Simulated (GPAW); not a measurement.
Computed results, one entry a study. Some values are withheld and marked by numbers in brackets.

```xyz
5
Lattice="3.197 0.000 0.000 -1.599 2.769 0.000 0.000 0.000 19.525" Properties=species:S:1:pos:R:3 subject="Ti2CS2 MXene monolayer in an electric field" method="GPAW, PAW setups; slab in vacuum (and 2 further levels or steps)" program="GPAW 26.7.0" settings_of_one_run="mode pw, cutoff 500 eV, PBE, k mesh (12, 12), fermi-dirac smearing, smearing width 0.05 eV, nbands 160, dipole on, probe 4.8 Å, vac 7 Å" cost="10 runs, 81 min in all on 1 thread of Intel Xeon Platinum 8259CL at 2.50GHz (Skylake/Cascade Lake), shared host (the runs of this entry)" notes="The runs had no spin polarisation, so a magnetic state, which thin layers of d-metal atoms can have, wasn’t tested. The layer’s cell and atoms come from the relaxation; spin-orbit coupling and temperature are left out." work_function_upper_and_lower_face="6.156 and 6.163 eV" dipole_along_the_normal="3.4e-4 e Å" induced_dipole_per_field="[1]" out_of_plane_polarisability_per_area_alpha_eps_0_a="7.50 Å"
S     0.000    1.846    7.000
Ti    1.599    0.923    8.544
C     0.000    0.000    9.763
Ti    0.000    1.846   10.981
S     1.599    0.923   12.525
```

**Question.** What are the withheld values?

[1] induced dipole per field (Ti2CS2 MXene monolayer): 0.367 e Å per V/Å. The field induces 0.367 e Å per V/Å, a polarisable thickness α/(ε0 A) of 7.50 Å beside 5.53 Å between the outermost nuclei. A perfect conductor would give the distance between its two image planes; a dielectric of thickness t gives t(1 - 1/ε).

[Logs are printed without paths, hosts, clocks, repeated set-up lines and the standing remarks that a program may print on its own settings, such as how far it seeks lower states.]

[Hosts, paths, dates, database ids (printed as entryN), source tags and the programs' standing remarks are cut or masked in the printed files.]
